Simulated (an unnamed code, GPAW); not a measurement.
# A 13-layer slab of Ta(111): work function by functional and basis

How far do functional and basis move the work function of a 13-layer slab of Ta(111)?

Program: GPAW 26.7.0 and the unnamed code. Level of theory: unnamed-code plane waves; slab in vacuum with a dipole correction, relaxation; PAW set soft_1, in the first sound run; inputs show where later runs differ. Results are calculated unless marked as measured.

Report form: the programs' logs are mostly left out.

## 1. Set-up

The cell holds 13 atoms: 13 Ta. Cell: a = 4.681 Å, b = 4.681 Å, c = 29.466 Å, α = 90.0°, β = 90.0°, γ = 60.0°. Vacuum lies along c.

Coordinates:

```cif
data_structure
_symmetry_space_group_name_H-M 'P 1'
_symmetry_Int_Tables_number 1
_cell_length_a 4.6810
_cell_length_b 4.6810
_cell_length_c 29.4662
_cell_angle_alpha 90.000
_cell_angle_beta 90.000
_cell_angle_gamma 60.000
_cell_volume 559.17
loop_
_atom_site_label
_atom_site_type_symbol
_atom_site_fract_x
_atom_site_fract_y
_atom_site_fract_z
_atom_site_occupancy
Ta1 Ta 0.00000 0.00000 0.30543 1
Ta2 Ta 0.33333 0.33333 0.33786 1
Ta3 Ta 0.66667 0.66667 0.37029 1
Ta4 Ta 0.00000 0.00000 0.40272 1
Ta5 Ta 0.33333 0.33333 0.43514 1
Ta6 Ta 0.66667 0.66667 0.46757 1
Ta7 Ta 0.00000 0.00000 0.50000 1
Ta8 Ta 0.33333 0.33333 0.53243 1
Ta9 Ta 0.66667 0.66667 0.56486 1
Ta10 Ta 0.00000 0.00000 0.59728 1
Ta11 Ta 0.33333 0.33333 0.62971 1
Ta12 Ta 0.66667 0.66667 0.66214 1
Ta13 Ta 0.00000 0.00000 0.69457 1
```

## 2. Relaxing the atoms

The atoms are relaxed first, since the surface dipole, and with it the work function, follows the positions of the outer layers. The lowest 6 atoms are held at bulk positions and keep their forces.

input.yaml reads:

```yaml
crystal:
  lattice:
    - [4.6810468915, 0.0, 0.0]
    - [2.3405234457, 4.0539055243, 0.0]
    - [0.0, 0.0, 29.4661763461]
  atoms:
    - { symbol: Ta, position: [0.0, 0.0, 0.3054349466] }
    - { symbol: Ta, position: [0.3333333333, 0.3333333333, 0.3378624555] }
    - { symbol: Ta, position: [0.6666666667, 0.6666666667, 0.3702899644] }
    - { symbol: Ta, position: [0.0, 0.0, 0.4027174733] }
    - { symbol: Ta, position: [0.3333333333, 0.3333333333, 0.4351449822] }
    - { symbol: Ta, position: [0.6666666667, 0.6666666667, 0.4675724911] }
    - { symbol: Ta, position: [0.0, 0.0, 0.5] }
    - { symbol: Ta, position: [0.3333333333, 0.3333333333, 0.5324275089] }
    - { symbol: Ta, position: [0.6666666667, 0.6666666667, 0.5648550178] }
    - { symbol: Ta, position: [0.0, 0.0, 0.5972825267] }
    - { symbol: Ta, position: [0.3333333333, 0.3333333333, 0.6297100356] }
    - { symbol: Ta, position: [0.6666666667, 0.6666666667, 0.6621375445] }
    - { symbol: Ta, position: [0.0, 0.0, 0.6945650534] }
kpoints:
  mp_grid: { grid: [8, 8, 1] }
hamiltonian:
  xc: pbe
  pseudopotentials: { kind: paw, paw: { folder: soft_1 } }
scf:
  occupations: { method: fermi_dirac, width: 0.1 }
efield:
  axis: 3
  dipole_correction: true
  ramp_width: 0.05
relax:
  f_tol: 0.02
  max_steps: 60
  constraints: [{ sites: [0, 1, 2, 3, 4, 5] }]
output:
  write_potential: true
  write_density: true
  volumetric_format: npy
```

Launch:

```
dft run input.yaml --threads 4 --pin off --max-ram 8192MiB --backend cpu --events-out ev --progress --plain --runs-dir out
```

Elapsed: 1.8 min, on 4 threads of AMD EPYC 7R43, shared host; peak memory 1.5 GiB.

Relaxation path:

```tsv
step	energy less that of the first step (eV)	largest force component (eV/Å)
1	0.0000	1.9784
2	-0.3618	0.5577
3	-0.3823	0.1989
4	-0.3899	0.0206
5	-0.3899	0.0052
```

Forces are held to the 6 operations that the run works with; a distortion that breaks them can't arise in this run.

The atoms that moved most (Å):

```tsv
atom	dx	dy	dz	length
Ta13	0.000	0.000	-0.270	0.270
Ta11	0.000	0.000	0.127	0.127
Ta12	0.000	0.000	-0.042	0.042
Ta8	0.000	0.000	0.035	0.035
Ta10	0.000	0.000	-0.031	0.031
Ta7	0.000	0.000	0.016	0.016
Ta9	0.000	0.000	0.014	0.014
```

This step gave:

* free energy: -129125.4151 eV
* smearing term TS: 0.5823 eV
* symmetry operations: 6
* upper work function: 3.855 eV
* lower work function: 3.498 eV
* dipole along the normal: -0.03736 e·Å
* dipole field: -0.01209 V/Å
* vacuum level above: 9.591 eV
* vacuum level below: 9.235 eV

The electrostatic potential energy of an electron (with the applied field's), less the Fermi level, planar mean by z:

z (Å), electrostatic potential energy of an electron (with the applied field's), less the Fermi level, planar mean (eV) and a bar from the least value:
```
        0        3.7 ##############################
        1        3.5 #############################
        2        3.5 #############################
        3        3.5 #############################
        4        3.5 #############################
        5        3.5 #############################
        6        3.5 #############################
        7        3.2 #############################
        8        0.9 ########################
        9       -7.7 ########
       10       -9.5 ####
       11       -9.6 ####
       12       -9.5 ####
       13       -9.5 ####
       14       -9.4 ####
       15       -9.4 ####
       16       -9.8 ####
       17      -10.1 ###
       18       -8.4 ######
       19      -11.7 
       20      -11.5 
       21       -0.6 #####################
       22        3.4 #############################
       23        3.8 ##############################
       24        3.8 ##############################
       25        3.9 ##############################
       26        3.9 ##############################
       27        3.9 ##############################
       28        3.9 ##############################
       29        3.8 ##############################
```

The valence density, planar mean by z:

z (Å), valence density, planar mean (e/Å³) and a bar:
```
        4      0.000 
        5      0.000 
        6      0.001 
        7      0.008 
        8      0.078 ###
        9      0.604 #####################
       10      0.698 ########################
       11      0.700 ########################
       12      0.708 ########################
       13      0.709 #########################
       14      0.706 ########################
       15      0.705 ########################
       16      0.735 #########################
       17      0.753 ##########################
       18      0.630 ######################
       19      0.867 ##############################
       20      0.818 ############################
       21      0.156 #####
       22      0.013 
       23      0.001 
       24      0.000 
       25      0.000
```

The relaxation lowered the energy of the cell by 0.390 eV.

## 3. The slab's potential

With the geometry fixed, the planar mean of the potential gives the vacuum level on each side.

This step: GPAW, PAW setups; slab in vacuum (GPAW 26.7.0).

run.py reads:

```python
import json
import numpy as np
from ase import Atoms
from gpaw import GPAW, PW

slab = Atoms(
    ['Ta', 'Ta', 'Ta', 'Ta', 'Ta', 'Ta', 'Ta', 'Ta', 'Ta', 'Ta', 'Ta', 'Ta', 'Ta'],
    positions=[
        [0.00000, 0.00000, 9.00000],
        [2.34052, 1.35130, 9.95551],
        [4.68105, 2.70260, 10.91103],
        [0.00000, 0.00000, 11.86654],
        [2.34052, 1.35130, 12.82206],
        [4.68105, 2.70260, 13.77757],
        [0.00000, -0.00000, 14.74882],
        [2.34052, 1.35130, 15.72359],
        [4.68105, 2.70260, 16.65860],
        [-0.00000, 0.00000, 17.56898],
        [2.34052, 1.35130, 18.68237],
        [4.68105, 2.70260, 19.46845],
        [-0.00000, 0.00000, 20.19596]],
    cell=[[4.68105, 0.0, 0.0], [2.34052, 4.05391, 0.0], [0.0, 0.0, 29.46618]],
    pbc=[True, True, False])

slab.calc = GPAW(mode=PW(400), xc='PBE', kpts={'size': (8, 8, 1), 'gamma': True},
                 occupations={'name': 'fermi-dirac', 'width': 0.1}, nbands='160%',
                 convergence={'density': 1e-05}, maxiter=200,
                 poissonsolver={'dipolelayer': 'xy'},
                 symmetry={'tolerance': 1e-3}, txt='slab.txt')
result = {}
energy = slab.get_potential_energy()
fermi = slab.calc.get_fermi_level()
v = slab.calc.get_electrostatic_potential().mean((0, 1)) - fermi
n = slab.calc.get_pseudo_density().mean((0, 1))
L = slab.cell[2, 2]
z = np.arange(len(v)) * L / len(v)
low, high = slab.positions[:, 2].min(), slab.positions[:, 2].max()
below, above = np.interp([low - 6.8, high + 6.8], z, v)
slopes = [np.interp(x, z, np.gradient(v, z)) for x in (low - 6.8, high + 6.8)]
eps = np.array([[slab.calc.get_eigenvalues(k, s) for k in range(len(slab.calc.get_ibz_k_points()))]
                for s in range(slab.calc.get_number_of_spins())]) - fermi
top, bottom = eps[eps < 0].max(), eps[eps > 0].min()
dipole = slab.get_dipole_moment()[2]
print(f'energy {energy:.4f} eV, Fermi level {fermi:.4f} eV, dipole {dipole:.5f} e A')
print(f'potential 6.8 A off the faces, from the Fermi level: lower {below:.4f} eV, upper {above:.4f} eV')
print(f'slope of the potential there: lower {slopes[0]:.5f}, upper {slopes[1]:.5f} eV/A')
print(f'nearest levels on the mesh: {top:.4f} and {bottom:.4f} eV')
print('magnetic moment', round(slab.get_magnetic_moment(), 3))
result.update(energy=energy, fermi=fermi, dipole=dipole, below=below, above=above, slopes=slopes, edges=[top, bottom],
              z=z.tolist(), v=v.tolist(), n=n.tolist(), positions=slab.positions.tolist(),
              forces=slab.get_forces(apply_constraint=False).tolist(), moments=slab.get_magnetic_moments().tolist())
json.dump(result, open('result.json', 'w'))
```

Launch:

```
OMP_NUM_THREADS=1 OPENBLAS_NUM_THREADS=1 python run.py
```

This step gave:

| Item | Value |
| --- | --- |
| dipole along the normal | -0.03742 e·Å |
| levels nearest the Fermi level on the mesh | -0.01095, 0.01309 eV from the Fermi level |
| upper work function | 3.849 eV |
| lower work function | 3.496 eV |

Electrostatic potential energy of an electron (without an applied field's), less the Fermi level, planar mean against z:

```tsv
z (Å)	electrostatic potential energy of an electron (without an applied field's), less the Fermi level, planar mean (eV)
0	3.67
1	3.50
2	3.50
3	3.50
4	3.50
5	3.49
6	3.46
7	3.21
8	0.969
9	-10.5
10	-12.3
11	-12.3
12	-12.1
13	-11.9
14	-11.6
15	-11.5
16	-11.8
17	-12.0
18	-9.44
19	-14.1
20	-14.3
21	-0.556
22	3.37
23	3.80
24	3.84
25	3.85
26	3.85
27	3.85
28	3.85
29	3.85
```

The pseudo valence density, planar mean oscillates, so the rows of the table below give means over windows of 1 Å about each position, cut where the curve ends. Its maxima inside the range that stand out by 2 % of the span (Å: e/Å³): 9.1: 0.717, 9.9: 0.793, 10.9: 0.801, 11.8: 0.795, 12.8: 0.806, 13.7: 0.786, 14.7: 0.798, 15.8: 0.803, 16.6: 0.816, 17.5: 0.782, 18.7: 0.845, 19.6: 0.893. Its minima: 9.5: 0.596, 10.5: 0.648, 11.4: 0.626, 12.4: 0.639, 13.3: 0.629, 14.3: 0.619, 15.2: 0.625, 16.2: 0.648, 17.0: 0.666, 18.1: 0.527, 18.9: 0.810.

Pseudo valence density, planar mean against z; means over each step:

z (Å), pseudo valence density, planar mean (e/Å³) and a bar:
```
        4      0.000 
        5      0.000 
        6      0.001 
        7      0.009 
        8      0.109 ####
        9      0.587 #####################
       10      0.707 ##########################
       11      0.715 ##########################
       12      0.716 ##########################
       13      0.714 ##########################
       14      0.708 ##########################
       15      0.707 ##########################
       16      0.728 ##########################
       17      0.736 ###########################
       18      0.649 #######################
       19      0.829 ##############################
       20      0.776 ############################
       21      0.195 #######
       22      0.016 #
       23      0.002 
       24      0.000 
       25      0.000
```

Force by atom:

```tsv
atom	x (eV/Å)	y (eV/Å)	z (eV/Å)	size
Ta1	0.00	0.00	1.94	1.94
Ta2	0.00	0.00	0.22	0.22
Ta3	0.00	0.00	-1.31	1.31
Ta4	0.00	0.00	-0.68	0.68
Ta5	0.00	0.00	-0.21	0.21
Ta6	0.00	0.00	0.02	0.02
Ta7	0.00	0.00	-0.01	0.01
Ta8	0.00	0.00	0.01	0.01
Ta9	0.00	0.00	0.00	0.00
Ta10	0.00	0.00	-0.04	0.04
Ta11	0.00	0.00	-0.01	0.01
Ta12	0.00	0.00	0.00	0.00
Ta13	0.00	0.00	0.07	0.07
```

The potential is flat to 2.3e-5 eV/Å where it is read, so the vacuum is wide enough. The geometry is the other program's minimum; here the largest force on a free atom is 0.069 eV/Å.

## 4. OptPBE vdW: xc = "optPBE-vdW"

The same geometry under optPBE-vdW, to see how far the functional moves the levels against the vacuum (the van der Waals functionals take revPBE setups).

run.py: that of step 3 with these lines changed.

```diff
@@ -24,3 +24,3 @@
 
-slab.calc = GPAW(mode=PW(400), xc='PBE', kpts={'size': (8, 8, 1), 'gamma': True},
+slab.calc = GPAW(mode=PW(400), xc='optPBE-vdW', kpts={'size': (8, 8, 1), 'gamma': True},
                  occupations={'name': 'fermi-dirac', 'width': 0.1}, nbands='160%',
```

Numbers from this step:

```
dipole along the normal                    : -0.03571 e·Å
levels nearest the Fermi level on the mesh : -0.003378, 6.41e-4 eV from the Fermi level
upper work function                        : 4.077 eV
lower work function                        : 3.740 eV
```

The electrostatic potential energy of an electron (without an applied field's), less the Fermi level, planar mean by z:

```tsv
z (Å)	electrostatic potential energy of an electron (without an applied field's), less the Fermi level, planar mean (eV)
0	3.91
1	3.74
2	3.74
3	3.74
4	3.74
5	3.73
6	3.69
7	3.39
8	1.03
9	-10.5
10	-12.3
11	-12.3
12	-12.1
13	-11.9
14	-11.6
15	-11.5
16	-11.8
17	-12.0
18	-9.46
19	-14.1
20	-14.3
21	-0.519
22	3.52
23	4.00
24	4.07
25	4.08
26	4.08
27	4.08
28	4.08
29	4.08
```

The pseudo valence density, planar mean oscillates, so the rows of the table below give means over windows of 1 Å about each position, cut where the curve ends. Its maxima inside the range that stand out by 2 % of the span (Å: e/Å³): 9.1: 0.718, 9.9: 0.793, 10.9: 0.801, 11.8: 0.795, 12.8: 0.806, 13.7: 0.786, 14.7: 0.798, 15.8: 0.803, 16.6: 0.817, 17.5: 0.782, 18.7: 0.845, 19.6: 0.893. Its minima: 9.5: 0.596, 10.5: 0.648, 11.4: 0.626, 12.4: 0.639, 13.3: 0.629, 14.3: 0.619, 15.2: 0.625, 16.2: 0.647, 17.0: 0.666, 18.1: 0.527, 18.9: 0.810.

Pseudo valence density, planar mean against z; means over each step:

z (Å), pseudo valence density, planar mean (e/Å³) and a bar:
```
        4      0.000 
        5      0.000 
        6      0.001 
        7      0.010 
        8      0.109 ####
        9      0.587 #####################
       10      0.707 ##########################
       11      0.714 ##########################
       12      0.716 ##########################
       13      0.714 ##########################
       14      0.708 ##########################
       15      0.707 ##########################
       16      0.728 ##########################
       17      0.737 ###########################
       18      0.649 #######################
       19      0.829 ##############################
       20      0.777 ############################
       21      0.195 #######
       22      0.016 #
       23      0.002 
       24      0.000 
       25      0.000
```

Force by atom:

```tsv
atom	x (eV/Å)	y (eV/Å)	z (eV/Å)	size
Ta1	0.00	0.00	1.67	1.67
Ta2	0.00	0.00	0.04	0.04
Ta3	0.00	0.00	-1.33	1.33
Ta4	0.00	0.00	-0.66	0.66
Ta5	0.00	0.00	-0.21	0.21
Ta6	0.00	0.00	0.04	0.04
Ta7	0.00	0.00	-0.02	0.02
Ta8	0.00	0.00	0.01	0.01
Ta9	0.00	0.00	0.01	0.01
Ta10	0.00	0.00	-0.07	0.07
Ta11	0.00	0.00	-0.01	0.01
Ta12	0.00	0.00	0.19	0.19
Ta13	0.00	0.00	0.34	0.34
```

The upper face's work function is 4.077 eV, against 3.849 eV in the first plane-wave PBE run at this geometry.

## 5. Self-consistent run: xc = "LDA"

The same geometry under LDA, to see how far the functional moves the levels against the vacuum.

run.py: that of step 4 with these lines changed.

```diff
@@ -24,3 +24,3 @@
 
-slab.calc = GPAW(mode=PW(400), xc='optPBE-vdW', kpts={'size': (8, 8, 1), 'gamma': True},
+slab.calc = GPAW(mode=PW(400), xc='LDA', kpts={'size': (8, 8, 1), 'gamma': True},
                  occupations={'name': 'fermi-dirac', 'width': 0.1}, nbands='160%',
```

Numbers from this step:

```
dipole along the normal                    : -0.03727 e·Å
levels nearest the Fermi level on the mesh : -0.006271, 0.005957 eV from the Fermi level
upper work function                        : 4.121 eV
lower work function                        : 3.769 eV
```

The electrostatic potential energy of an electron (without an applied field's), less the Fermi level, planar mean by z:

```tsv
z (Å)	electrostatic potential energy of an electron (without an applied field's), less the Fermi level, planar mean (eV)
0	3.94
1	3.77
2	3.77
3	3.77
4	3.77
5	3.77
6	3.74
7	3.49
8	1.24
9	-10.2
10	-12.0
11	-11.9
12	-11.8
13	-11.6
14	-11.3
15	-11.1
16	-11.5
17	-11.6
18	-9.09
19	-13.7
20	-13.9
21	-0.267
22	3.66
23	4.07
24	4.12
25	4.12
26	4.12
27	4.12
28	4.12
29	4.12
```

The upper face's work function is 4.121 eV, against 3.849 eV in the first plane-wave PBE run at this geometry.

## 6. Self-consistent run: xc = "RPBE"

The same geometry under RPBE, to see how far the functional moves the levels against the vacuum.

run.py: that of step 5 with these lines changed.

```diff
@@ -24,3 +24,3 @@
 
-slab.calc = GPAW(mode=PW(400), xc='LDA', kpts={'size': (8, 8, 1), 'gamma': True},
+slab.calc = GPAW(mode=PW(400), xc='RPBE', kpts={'size': (8, 8, 1), 'gamma': True},
                  occupations={'name': 'fermi-dirac', 'width': 0.1}, nbands='160%',
```

Numbers from this step:

| Quantity | Value |
| --- | --- |
| dipole along the normal | -0.03787 e·Å |
| levels nearest the Fermi level on the mesh | -0.01166, 0.01193 eV from the Fermi level |
| upper work function | 3.710 eV |
| lower work function | 3.352 eV |

The upper face's work function is 3.710 eV, against 3.849 eV in the first plane-wave PBE run at this geometry.

## 7. Self-consistent run: xc = "revPBE"

The same geometry under revPBE, to see how far the functional moves the levels against the vacuum.

run.py: that of step 6 with these lines changed.

```diff
@@ -24,3 +24,3 @@
 
-slab.calc = GPAW(mode=PW(400), xc='RPBE', kpts={'size': (8, 8, 1), 'gamma': True},
+slab.calc = GPAW(mode=PW(400), xc='revPBE', kpts={'size': (8, 8, 1), 'gamma': True},
                  occupations={'name': 'fermi-dirac', 'width': 0.1}, nbands='160%',
```

This step gave:

| Property | Result |
| --- | --- |
| dipole along the normal | -0.03802 e·Å |
| levels nearest the Fermi level on the mesh | -0.01147, 0.01228 eV from the Fermi level |
| upper work function | 3.724 eV |
| lower work function | 3.365 eV |

Table of electrostatic potential energy of an electron (without an applied field's), less the Fermi level, planar mean by z:

```tsv
z (Å)	electrostatic potential energy of an electron (without an applied field's), less the Fermi level, planar mean (eV)
0	3.54
1	3.36
2	3.36
3	3.36
4	3.36
5	3.36
6	3.33
7	3.09
8	0.880
9	-10.6
10	-12.4
11	-12.3
12	-12.2
13	-12.0
14	-11.7
15	-11.5
16	-11.9
17	-12.0
18	-9.51
19	-14.1
20	-14.3
21	-0.635
22	3.26
23	3.67
24	3.72
25	3.72
26	3.72
27	3.72
28	3.72
29	3.72
```

The upper face's work function is 3.724 eV, against 3.849 eV in the first plane-wave PBE run at this geometry.

## 8. Self-consistent run: xc = "vdW-DF2"

The same geometry under vdW-DF2, to see how far the functional moves the levels against the vacuum (the van der Waals functionals take revPBE setups).

run.py: that of step 7 with these lines changed.

```diff
@@ -24,3 +24,3 @@
 
-slab.calc = GPAW(mode=PW(400), xc='revPBE', kpts={'size': (8, 8, 1), 'gamma': True},
+slab.calc = GPAW(mode=PW(400), xc='vdW-DF2', kpts={'size': (8, 8, 1), 'gamma': True},
                  occupations={'name': 'fermi-dirac', 'width': 0.1}, nbands='160%',
```

This step gave:

| Property | Result |
| --- | --- |
| dipole along the normal | -0.03166 e·Å |
| levels nearest the Fermi level on the mesh | -0.004512, 0.001460 eV from the Fermi level |
| upper work function | 4.245 eV |
| lower work function | 3.947 eV |

The upper face's work function is 4.245 eV, against 3.849 eV in the first plane-wave PBE run at this geometry.

## 9. Real-space grid: mode = "fd"

A real-space grid is a second complete basis, so it checks the plane-wave result.

run.py: that of step 8 with these lines changed.

```diff
@@ -3,3 +3,3 @@
 from ase import Atoms
-from gpaw import GPAW, PW
+from gpaw import GPAW
 
@@ -24,3 +24,3 @@
 
-slab.calc = GPAW(mode=PW(400), xc='vdW-DF2', kpts={'size': (8, 8, 1), 'gamma': True},
+slab.calc = GPAW(mode='fd', h=0.18, xc='PBE', kpts={'size': (8, 8, 1), 'gamma': True},
                  occupations={'name': 'fermi-dirac', 'width': 0.1}, nbands='160%',
```

Numbers from this step:

- dipole along the normal: -0.03716 e·Å
- levels nearest the Fermi level on the mesh: -0.01095, 0.01315 eV from the Fermi level
- upper work function: 3.850 eV
- lower work function: 3.496 eV

The upper face's work function is 3.850 eV, against 3.849 eV in the first plane-wave PBE run at this geometry.

## 10. The ladder

The runs compared:

```tsv
no.	run	upper work function (eV)	lower work function (eV)
1	pw	3.849	3.496
2	optPBE vdW	4.077	3.740
3	LDA	4.121	3.769
4	RPBE	3.710	3.352
5	revPBE	3.724	3.365
6	vdW DF2	4.245	3.947
7	fd	3.850	3.496
```

(Part 1 of 2 ends here.)

[Logs are printed without paths, hosts, clocks, repeated set-up lines and the standing remarks that a program may print on its own settings, such as how far it seeks lower states.]

[Hosts, paths, dates, database ids (printed as entryN), source tags and the programs' standing remarks are cut or masked in the printed files.]
